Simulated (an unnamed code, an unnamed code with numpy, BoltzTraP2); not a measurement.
# MgTe2Pb (invented, CuAu-ordered zincblende type): electron mobility, acoustic against temperature, fitted and tested on a withheld row

System: MgTe2Pb (invented, CuAu-ordered zincblende type), 1 Mg, 1 Pb and 2 Te in the cell, space group P-4m2. Cell as run: a = 4.754, b = 4.754, c = 6.994 Å, angles 90.0, 90.0, 90.0°, 4 atoms. From the study “MgTe2Pb (invented, CuAu-ordered zincblende type): polar coupling, polarons and model mobilities”.

Method: DFT PBEsol, scalar-relativistic, plane waves, PAW (unnamed code). Settings shared by all rows: cutoff 420 eV. The relaxation-time mobilities include in-scattering, computed again from the inputs after a first pass without it. The continuum model cannot tell whether a carrier traps itself on a few atoms, as holes do in many halides and oxides. Two models stand side by side: the polaron model dresses the carrier and counts polar modes alone, while the relaxation-time model keeps the bare mass and adds acoustic and impurity scattering, so their mobilities need not agree. Hellwarth's formula also reads low where kT is well under the phonon energy, by about 3kT/2ħω. These are closed-form models on parabolic, isotropic bands, good for trends.

Models at n = N_ionised = 1e16 cm^-3; no intervalley or optical deformation scattering.

The table, with one value held back:

| temperature (K) | electron mobility, acoustic (cm²/Vs) |
| --- | --- |
| 100 | 9540 |
| 150 | 5190 |
| 200 | 3370 |
| 300 | ? |
| 400 | 1190 |
| 500 | 853 |
| 700 | 515 |

Q: What electron mobility, acoustic should the row at temperature = 300 K hold? Fit a suitable law to the other rows.

**Law.** Phonon-limited mobilities often follow a power of the temperature over a limited range, a straight line of ln μ against ln T. Only rows from 200 K up are used. In symbols, ln μ = c0 + c1 ln T, with electron mobility, acoustic in cm²/Vs.

**Fit.** Least squares on 4 rows: the means are 6.01388 for ln T and 7.04935 for ln μ; the sums about the means are Sxx = 0.841449 and Sxy = -1.26166. So c1 = Sxy/Sxx = -1.4994 and c0 = 7.04935 − c1 × 6.01388 = 16.066.

| temperature (K) | ln T | ln μ | computed | fit | computed − fit |
| --- | --- | --- | --- | --- | --- |
| 200 | 5.2983 | 8.1227 | 3370 | 3366.8 | 3.2 |
| 400 | 5.9915 | 7.0817 | 1190 | 1190.8 | -0.8 |
| 500 | 6.2146 | 6.7488 | 853 | 852.2 | 0.8 |
| 700 | 6.5511 | 6.2442 | 515 | 514.5 | 0.5 |

The exponent is c1 = -1.5, so μ goes as T^-1.5 over this range. This recovers the T^(−3/2) law that the deformation-potential formula has built in.

**Prediction.** At temperature = 300 K, ln T = 5.7038, the fit gives ln μ = 7.5137, so the law predicts 1833.0 cm²/Vs. The computed value is 1840 cm²/Vs, 7.0 above the prediction (0.4 % of it). The row lies between fitted rows, so this is an interpolation.

Measured cost of this study's runs, whether or not they are used above (PBEsol, MgTe2Pb, 4 atoms), all on 2 threads of AMD EPYC 9R45 (Zen 5), shared host:

| program | run | k-mesh | cutoff | dense mesh | runs | wall time |
| --- | --- | --- | --- | --- | --- | --- |
| unnamed code | SCF | 4×4×4 | 420 eV | – | 1 | 1.1 s |
| unnamed code | cell relaxation | 4×4×4 | 420 eV | – | 1 | 4.7 s |
| unnamed code | cell relaxation | 6×6×4 | 420 eV | – | 2 | 4.4 to 14 s each |
| unnamed code | SCF | 6×6×4 | 420 eV | – | 3 | 1.8 to 2.3 s each |
| unnamed code | SCF, dense-mesh levels and bands, from a saved state | 6×6×4 | 420 eV | 12×12×8 | 1 | 13 s |
| unnamed code | SCF and states at listed k-points, from a saved state | 6×6×4 | 420 eV | – | 2 | 3.2 to 18 s each |
| BoltzTraP2 | BoltzTraP2 interpolation and integration | – | – | 12×12×8 | 1 | 2.7 s |
| unnamed code | relaxation of atoms and states at listed k-points | 6×6×4 | 420 eV | – | 6 | 6.2 to 14 s each |
| unnamed code | DFPT phonons | 6×6×4 | 420 eV | – | 1 | 71 s |

[Hosts, paths, dates, database ids (printed as entryN), source tags and the programs' standing remarks are cut or masked in the printed files.]
